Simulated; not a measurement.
**Cr wire along [111], 4 atoms a period: bands by functional and under strain**

Aim: is the Cr wire along [111], 4 atoms a period a metal or a semiconductor?

Main program and level: unnamed code; DFT PBE, plane waves, PAW; relaxation of a wire's period, in the first sound run; inputs show where later runs differ.

Report form: the programs' logs are mostly left out.

### 1. The structure

The cell holds 4 atoms: 4 Cr. Its edges and angles: a = 10.831 Å, b = 9.127 Å, c = 2.468 Å, α = 90.0°, β = 90.0°, γ = 90.0°. Vacuum lies along a and b. The structure's axis is c.

### 2. Relaxation of atoms and period

Band widths follow the bond lengths, so the wire is relaxed first. The atoms and the third cell vector are free; the box across stays fixed as vacuum. Moments are seeded so that a magnetic state can form if it lies lower. A Fermi-Dirac smearing is set since the result may be a metal. The pressure printed is a third of the stress's trace over the whole box, vacuum included; only the stress along the axis is relaxed.

Input file input.yaml:

```yaml
crystal:
  lattice:
    - [10.831, 0.0, 0.0]
    - [0.0, 9.127, 0.0]
    - [0.0, 0.0, 2.4681724008]
  atoms:
    - { symbol: Cr, position: [0.313913766, 0.500000836, 0.0], spin: 4.0 }
    - { symbol: Cr, position: [0.499977318, 0.372521091, 0.333333333], spin: 4.0 }
    - { symbol: Cr, position: [0.499977318, 0.62748058, 0.666666667], spin: 4.0 }
    - { symbol: Cr, position: [0.686040869, 0.500000836, 0.0], spin: 4.0 }
magnetization:
  spin_polarized: true
kpoints:
  mp_grid: { grid: [1, 1, 33] }
scf:
  occupations: { method: fermi_dirac, width: 0.05 }
hamiltonian:
  xc: pbe
relax:
  cell: { fix: [a, b, alpha, beta, gamma] }
  max_steps: 60
```

Launch:

```console
$ dft run input.yaml --threads 8 --pin off --max-ram 16384MiB --backend cpu --events-out ev --progress --plain --runs-dir out
```

It took 76 s on 8 threads of Arm Neoverse V2, shared host; peak memory 1 GiB.

The steps of the relaxation:

```csv
step,energy less that of the first step (eV),largest force component (eV/Å),pressure (GPa),volume (Å³)
1,0.0000,1.4001,-0.67,243.99
2,-0.4113,0.7087,0.12,246.75
3,-0.6869,0.4754,1.26,258.63
4,-0.7757,0.4175,0.12,270.74
5,-0.9306,0.3782,-0.25,279.40
6,-1.0905,0.2394,-0.51,283.48
7,-1.1423,0.0799,-0.15,279.47
8,-1.1446,0.0444,0.11,277.57
9,-1.1456,0.0045,0.00,278.45
10,-1.1457,0.0033,0.02,278.14
11*,-1.1859,0.0024,0.30,278.14
12,-1.1915,0.0339,0.08,282.30
13,-1.1926,0.0131,0.08,281.81
14,-1.1923,0.0150,0.05,282.30
15,-1.1927,0.0021,0.09,281.74
16*,-1.1931,0.0020,0.09,281.74
```

Relaxation steps marked * repeat the geometry before them on a plane-wave basis chosen anew for their cell, so energy and pressure can jump there. Relaxation step 14 was tried and not accepted.

Forces are held to the 4 operations that the run works with; a distortion that breaks them can't arise in this run.

```csv
cell as run,before,after,change
c (Å),2.468,2.850,+15.5 %
```

The atoms that moved most (Å, along periodic axes as changes of fractional coordinates times the final cell, across vacuum about the mean position):

```csv
atom,dx,dy,dz,length
Cr1,0.582,0.000,0.000,0.582
Cr4,-0.582,0.000,0.000,0.582
Cr3,0.000,0.229,-0.475,0.527
Cr2,0.000,-0.229,0.475,0.527
```

Final coordinates:

```xyz
4
Lattice="10.8310 0.0000 0.0000 0.0000 9.1270 0.0000 0.0000 0.0000 2.8501" Properties=species:S:1:pos:R:3
Cr    3.9816    4.5635    0.0000
Cr    5.4153    3.1710    1.4251
Cr    5.4153    5.9560    1.4250
Cr    6.8489    4.5635    0.0000
```

This step gave:

| Quantity | Value |
| --- | --- |
| energy at zero smearing | -13503.7357 eV |
| total moment | 0.1192 μB |
| absolute moment | 13.66 μB |
| cell length along the wire | 2.850 Å |

Site moment by atom:

```csv
atom,site moment (μB)
Cr1,2.87
Cr2,-2.82
Cr3,-2.82
Cr4,2.87
```

The cell's length comes to 2.850 Å with an absolute moment of 13.66 μB a cell. That is +15 % against the start, more than a small adjustment. 2 contacts a cell pass between under 1.1 and over 1.27 times the sum of covalent radii, so the wire has rearranged from the shape that names it.

### 3. The wire at its relaxed period

This step: DFT PBE, plane waves, PAW; channels and complex bands of a perfect wire.

At the relaxed period the Bloch states of the perfect wire are found at each energy: those that move forward count the open channels, and those that decay describe how a disturbance dies away inside the wire itself. An energy step of 0.035 eV is under the 0.039 eV that the program asks for its thermal average at 300 K.

Input file input.yaml:

```yaml
crystal:
  lattice:
    - [10.831, 0.0, 0.0]
    - [0.0, 9.127, 0.0]
    - [0.0, 0.0, 2.8500629807]
  atoms:
    - { symbol: Cr, position: [0.367608539, 0.5, 0.0], spin: 2.87 }
    - { symbol: Cr, position: [0.499977318, 0.347430575, 0.500010122], spin: -2.82 }
    - { symbol: Cr, position: [0.499977318, 0.652569425, 0.499989878], spin: -2.82 }
    - { symbol: Cr, position: [0.632346097, 0.5, 0.0], spin: 2.87 }
magnetization:
  spin_polarized: true
kpoints:
  mp_grid: { grid: [1, 1, 29] }
  band_path: { path: ["Γ", Z], npoints: 50 }
scf:
  occupations: { method: fermi_dirac, width: 0.05 }
hamiltonian:
  xc: pbe
output:
  transmission:
    e_range: [-2, 2]
    de: 0.035
    kmesh: [1, 1]
    reduced_basis: true
    leads: [[0, 0]]
  dos: { e_range: [-5, 4] }
  write_potential: true
  write_density: true
  volumetric_format: npy
  elf: true
```

Wall time 2.7 min (8 threads); peak memory 2 GiB; 17 min of CPU time.

Numbers from this step:

* energy at zero smearing: -13503.7358 eV
* total moment: 0.1158 μB
* absolute moment: 13.67 μB
* channels at the energy nearest the Fermi level, spin up: 2
* channels at the energy nearest the Fermi level, spin down: 4
* conductance of the lead as this run defines it: 3.136 G₀
* band gap: 0 eV

Open channels of the lead against energy, zero at the Fermi level:

```csv
energy (eV),spin up,spin down
-2.00,3,5
-1.90,6,4
-1.79,3,5
-1.69,7,6
-1.58,8,8
-1.48,6,6
-1.37,6,5
-1.23,5,7
-1.12,7,6
-1.02,5,5
-0.92,5,5
-0.81,4,3
-0.70,3,3
-0.60,3,4
-0.49,4,4
-0.39,4,4
-0.28,3,3
-0.18,3,3
-0.07,3,4
-0.01,2,4
0.07,3,3
0.17,3,3
0.28,3,3
0.38,2,2
0.48,2,2
0.59,2,2
0.69,2,2
0.80,2,2
0.91,3,5
1.01,4,2
1.11,3,2
1.22,3,3
1.36,5,4
1.47,7,4
1.57,5,6
1.68,5,6
1.78,4,5
1.89,4,5
1.99,4,6
```

Spin up; the slowest values at each energy, most degenerate partners merged, listed up to 1.5 1/Å. The Im kz of the slowest decaying states by energy, zero at the Fermi level:

```csv
energy (eV),decay 1 (Å⁻¹),decay 2 (Å⁻¹),decay 3 (Å⁻¹),decay 4 (Å⁻¹)
-2.000,0.0595,0.118,0.317,0.602
-1.790,0.0154,0.0298,0.236,0.246
-1.615,0.393,0.487,0.726,0.739
-1.405,0.0980,0.104,0.217,0.532
-1.195,0.112,0.510,0.549,0.557
-0.985,0.176,0.193,0.327,0.573
-0.810,0.176,0.221,0.266,0.425
-0.600,0.0595,0.228,0.305,0.342
-0.390,0.210,0.374,0.400,0.491
-0.215,0.0966,0.170,0.413,0.438
-0.005,0.0362,0.138,0.181,0.447
0.205,0.159,0.451,0.458,0.469
0.415,0.0661,0.167,0.395,0.407
0.590,0.102,0.159,0.330,0.351
0.800,0.0659,0.117,0.217,0.232
1.010,0.110,0.141,0.291,0.344
1.185,0.0740,0.149,0.160,0.244
1.395,0.0391,0.139,0.320,0.373
1.605,0.172,0.236,0.284,0.313
1.815,0.122,0.269,0.295,0.314
```

Spin down; the slowest values at each energy, most degenerate partners merged, listed up to 1.5 1/Å. Im kz of the slowest decaying states against energy, zero at the Fermi level:

```csv
energy (eV),decay 1 (Å⁻¹),decay 2 (Å⁻¹),decay 3 (Å⁻¹),decay 4 (Å⁻¹)
-2.0000,0.116,0.371,0.574,0.657
-1.7550,0.0599,0.137,0.467,0.556
-1.5100,0.0499,0.407,0.519,0.681
-1.2650,0.0461,0.106,0.408,0.540
-0.9850,0.201,0.203,0.284,0.566
-0.7400,0.0451,0.212,0.219,0.315
-0.4950,0.199,0.323,0.393,0.488
-0.2500,0.0898,0.129,0.385,0.453
-0.0050,0.139,0.425,0.486,0.498
0.2400,0.162,0.387,0.451,0.454
0.4850,0.0874,0.166,0.397,0.434
0.7650,0.105,0.127,0.263,0.344
1.0100,0.0665,0.129,0.173,0.221
1.2550,0.0909,0.136,0.166,0.290
1.5000,0.0211,0.170,0.320,0.375
1.7450,0.263,0.288,0.293,0.340
```

Electronic bands along the path, in eV, zero at the Fermi level:

```csv
point,up 27,up 28,up 29,up 30,down 27,down 28,down 29,down 30
Γ,-0.66,-0.62,-0.56,0.00,-0.66,-0.53,-0.52,-0.13
halfway,-1.12,-0.18,0.66,0.90,-1.08,-0.04,0.58,0.85
Z,-0.07,0.32,0.82,1.08,0.03,0.35,0.82,1.01
```

Spin density in the ca plane at fractional y = 0.500, with atoms of Cr within 0.2 Å of it.

Ten even steps from '_' (0.0 e/Å³) to '@' (4.2 e/Å³), each cell a mean:
```
______________________________
______________________________
______________________________
______________________________
______________________________
______________________________
______________________________
----::..________________..::--
@@%%==::________________::==%%
++==::..________________..::==
______________________________
______________________________
______________________________
......____________________....
%%##==..________________..==##
##**--..________________..--**
......____________________....
______________________________
______________________________
______________________________
______________________________
______________________________
______________________________
______________________________
```
Columns run along c (2.9 Å), rows up along a (10.8 Å). Atoms in or near the plane, at fractional coordinates: Cr at (0.00, 0.37), Cr at (0.00, 0.63).

ELF of down spins in the ca plane at fractional y = 0.500, with atoms of Cr within 0.2 Å of it. It is the smooth field of the valence electrons, not physical close to the nuclei.

Ten even steps from '0' (0.00) to '9' (0.95), each cell a mean:
```
000000000000000
000000000000000
000000000000000
000000000000000
000000000000000
000000111100000
110000011000001
987410022001478
999830133103899
997411244211479
211123444432111
223344333344332
112233433433221
553112344321135
999720244202799
999720022002799
664200011000246
000000011000000
000000111100000
000000000000000
000000000000000
000000000000000
000000000000000
000000000000000
```
Columns run along c (2.9 Å), rows up along a (10.8 Å). Atoms in or near the plane, at fractional coordinates: Cr at (0.00, 0.37), Cr at (0.00, 0.63).

ELF in the ca plane at fractional y = 0.500, with atoms of Cr within 0.2 Å of it. It is the smooth field of the valence electrons, not physical close to the nuclei.

Values, 24 rows by 15 columns, each cell a mean:
```
0.00 0.00 0.00 0.00 0.00 0.00 0.00 0.00 0.00 0.00 0.00 0.00 0.00 0.00 0.00
0.02 0.02 0.02 0.02 0.02 0.02 0.02 0.02 0.02 0.02 0.02 0.02 0.02 0.02 0.02
0.08 0.08 0.08 0.08 0.08 0.08 0.08 0.08 0.08 0.08 0.08 0.08 0.08 0.08 0.08
0.18 0.18 0.18 0.18 0.18 0.18 0.18 0.18 0.18 0.18 0.18 0.18 0.18 0.18 0.18
0.23 0.24 0.24 0.25 0.27 0.28 0.30 0.31 0.31 0.30 0.28 0.27 0.25 0.24 0.24
0.19 0.19 0.20 0.22 0.26 0.31 0.37 0.41 0.41 0.37 0.31 0.26 0.22 0.20 0.19
0.25 0.24 0.21 0.18 0.18 0.23 0.33 0.43 0.43 0.33 0.23 0.18 0.18 0.21 0.24
0.74 0.71 0.62 0.43 0.22 0.15 0.24 0.39 0.39 0.24 0.15 0.22 0.43 0.62 0.71
0.94 0.92 0.84 0.63 0.31 0.14 0.21 0.39 0.39 0.21 0.14 0.31 0.63 0.84 0.92
0.81 0.78 0.66 0.44 0.22 0.18 0.31 0.46 0.46 0.31 0.18 0.22 0.44 0.66 0.78
0.26 0.24 0.22 0.21 0.26 0.34 0.41 0.45 0.45 0.41 0.34 0.26 0.21 0.22 0.24
0.25 0.27 0.31 0.36 0.39 0.39 0.36 0.34 0.34 0.36 0.39 0.39 0.36 0.31 0.27
0.19 0.20 0.24 0.29 0.35 0.38 0.39 0.38 0.38 0.39 0.38 0.35 0.29 0.24 0.20
0.50 0.46 0.37 0.25 0.20 0.27 0.39 0.47 0.47 0.39 0.27 0.20 0.25 0.37 0.46
0.92 0.89 0.80 0.57 0.27 0.15 0.25 0.43 0.43 0.25 0.15 0.27 0.57 0.80 0.89
0.89 0.87 0.79 0.58 0.29 0.14 0.21 0.38 0.38 0.21 0.14 0.29 0.58 0.79 0.87
0.52 0.50 0.41 0.28 0.18 0.17 0.28 0.41 0.41 0.28 0.17 0.18 0.28 0.41 0.50
0.18 0.17 0.18 0.18 0.22 0.27 0.36 0.43 0.43 0.36 0.27 0.22 0.18 0.18 0.17
0.22 0.22 0.23 0.25 0.28 0.31 0.35 0.37 0.37 0.35 0.31 0.28 0.25 0.23 0.22
0.22 0.22 0.22 0.23 0.24 0.24 0.25 0.26 0.26 0.25 0.24 0.24 0.23 0.22 0.22
0.14 0.14 0.14 0.14 0.13 0.13 0.13 0.13 0.13 0.13 0.13 0.13 0.14 0.14 0.14
0.05 0.05 0.05 0.05 0.05 0.05 0.05 0.05 0.05 0.05 0.05 0.05 0.05 0.05 0.05
0.00 0.00 0.01 0.01 0.01 0.01 0.01 0.01 0.01 0.01 0.01 0.01 0.01 0.01 0.00
0.00 0.00 0.00 0.00 0.00 0.00 0.00 0.00 0.00 0.00 0.00 0.00 0.00 0.00 0.00
```
Columns run along c (2.9 Å), rows up along a (10.8 Å). Atoms in or near the plane, at fractional coordinates: Cr at (0.00, 0.37), Cr at (0.00, 0.63).

By hand: the program gives 2.4580 × 10^14 S/m² over the cell's cross-section of 98.85 Å² = 9.885 × 10^-19 m², so one cell conducts 2.430 × 10^-4 S. Divided by G0 = 2e²/h = 7.748 × 10^-5 S this is 3.14 G0, a resistance of 4.12 kΩ.

At the computed energy nearest the Fermi level there are 2 spin-up and 4 spin-down channels, and the thermal average gives 3.14 G₀.

### 4. Another level of theory, level LDA, cutoff 420 eV

This step: DFT LDA, plane waves, PAW; bands of a perfect wire at the PBE geometry.

The atoms stay at the PBE geometry and the functional changes. At fixed atoms LDA and the gradient-corrected functionals usually give like bands; this run checks that. Against the first PBE run of this kind, the mesh along the wire has 22 points against 29.

input.yaml, the sections that differ from step 3:

```yaml
kpoints:
  mp_grid: { grid: [1, 1, 22] }
  band_path: { path: ["Γ", Z], npoints: 50 }
hamiltonian:
  xc: lda
# crystal, magnetization, scf: as in step 3
# output: removed
```

Elapsed: 10 s, on 8 threads; peak memory 1 GiB.

This step gave:

```
energy at zero smearing : -13282.5527 eV
total moment            : 0.09029 μB
absolute moment         : 12.73 μB
```

The electronic bands at the labelled points (eV, zero at the Fermi level):

```csv
point,up 27,up 28,up 29,up 30,down 27,down 28,down 29,down 30
Γ,-0.61,-0.57,-0.52,-0.01,-0.61,-0.49,-0.46,-0.16
halfway,-1.08,-0.16,0.55,0.80,-1.05,-0.03,0.48,0.74
Z,-0.05,0.29,0.66,0.97,0.03,0.31,0.64,0.88
```

Site moment by atom:

```csv
atom,site moment (μB)
Cr1,2.69
Cr2,-2.64
Cr3,-2.64
Cr4,2.69
```

Bands cross the Fermi level, as under PBE at the relaxed period, with an absolute moment of 12.73 μB a cell.

### 5. Another level of theory, level PBEsol, cutoff 420 eV

This step: DFT PBEsol, plane waves, PAW; bands of a perfect wire at the PBE geometry.

Changes to input.yaml since step 4:

```diff
@@ -18,2 +18,2 @@
 hamiltonian:
-  xc: lda
+  xc: pbesol
```

Elapsed: 7.5 s, on 8 threads; peak memory 1 GiB; 55 s of CPU time.

Electronic bands along the path, in eV, zero at the Fermi level:

```csv
point,up 27,up 28,up 29,up 30,down 27,down 28,down 29,down 30
Γ,-0.65,-0.60,-0.53,0.00,-0.64,-0.53,-0.49,-0.13
halfway,-1.11,-0.18,0.66,0.89,-1.06,-0.05,0.59,0.83
Z,-0.06,0.31,0.80,1.08,0.02,0.34,0.80,0.99
```

Bands cross the Fermi level, as under PBE at the relaxed period, with an absolute moment of 13.52 μB a cell.

### 6. Levels at the same atoms, level r2SCAN, cutoff 500 eV

This step: DFT r2SCAN, plane waves, PAW; bands of a perfect wire at the PBE geometry.

The atoms stay at the PBE geometry and the functional changes. r2SCAN also reads the kinetic-energy density; it often gives larger moments and wider gaps than PBE, at a higher cost. Against the first PBE run of this kind, the cutoff is 500 eV against 420 and the mesh along the wire has 22 points against 29.

Changes to input.yaml since step 5:

```diff
@@ -18,2 +18,2 @@
 hamiltonian:
-  xc: pbesol
+  xc: r2scan
```

It took 20 s on 8 threads; peak memory 1.6 GiB.

Bands cross the Fermi level, as under PBE at the relaxed period, with an absolute moment of 15.64 μB a cell.

### 7. Another level of theory, level PBE, no spin, cutoff 420 eV

This step: DFT PBE, plane waves, PAW; bands of a perfect wire at the PBE geometry.

The same atoms without spin show what the magnetic order does to the bands. Against the first PBE run of this kind, the mesh along the wire has 22 points against 29.

input.yaml, the sections that differ from step 6:

```yaml
crystal:
  lattice:
    - [10.831, 0.0, 0.0]
    - [0.0, 9.127, 0.0]
    - [0.0, 0.0, 2.8500629807]
  atoms:
    - { symbol: Cr, position: [0.367608539, 0.5, 0.0] }
    - { symbol: Cr, position: [0.499977318, 0.347430575, 0.500010122] }
    - { symbol: Cr, position: [0.499977318, 0.652569425, 0.499989878] }
    - { symbol: Cr, position: [0.632346097, 0.5, 0.0] }
hamiltonian:
  xc: pbe
# kpoints, scf: as in step 6
# magnetization: removed
```

Wall time 2.8 s (8 threads); peak memory 0.8 GiB.

Bands cross the Fermi level, as under PBE at the relaxed period.

### 8. At a strained period, period over the relaxed period 0.94, k-mesh 1×1×23

This step: DFT PBE, plane waves, PAW; relaxation at a fixed period.

The period is set to 0.94 times the relaxed one and the atoms relax within it: strain changes bond lengths and angles, which shifts the bands against each other. Against the first PBE run of this kind, the mesh along the wire has 23 points against 29.

The cell differs from the one that the last finished run ended in (c 2.850 → 2.679 Å).

Input file input.yaml:

```yaml
crystal:
  lattice:
    - [10.831, 0.0, 0.0]
    - [0.0, 9.127, 0.0]
    - [0.0, 0.0, 2.6790592019]
  atoms:
    - { symbol: Cr, position: [0.367608539, 0.5, 0.0], spin: 2.87 }
    - { symbol: Cr, position: [0.499977318, 0.347430575, 0.500010122], spin: -2.82 }
    - { symbol: Cr, position: [0.499977318, 0.652569425, 0.499989878], spin: -2.82 }
    - { symbol: Cr, position: [0.632346097, 0.5, 0.0], spin: 2.87 }
magnetization:
  spin_polarized: true
kpoints:
  mp_grid: { grid: [1, 1, 23] }
  band_path: { path: ["Γ", Z], npoints: 50 }
scf:
  occupations: { method: fermi_dirac, width: 0.05 }
hamiltonian:
  xc: pbe
relax:
  max_steps: 40
  f_tol: 0.02
output:
  stress: true
```

The job ended after 15 s (8 threads; peak memory 0.99 GiB).

[end of part 1 of 2]

[Logs are printed without paths, hosts, clocks, repeated set-up lines and the standing remarks that a program may print on its own settings, such as how far it seeks lower states.]

[Hosts, paths, dates, database ids (printed as entryN), source tags and the programs' standing remarks are cut or masked in the printed files.]
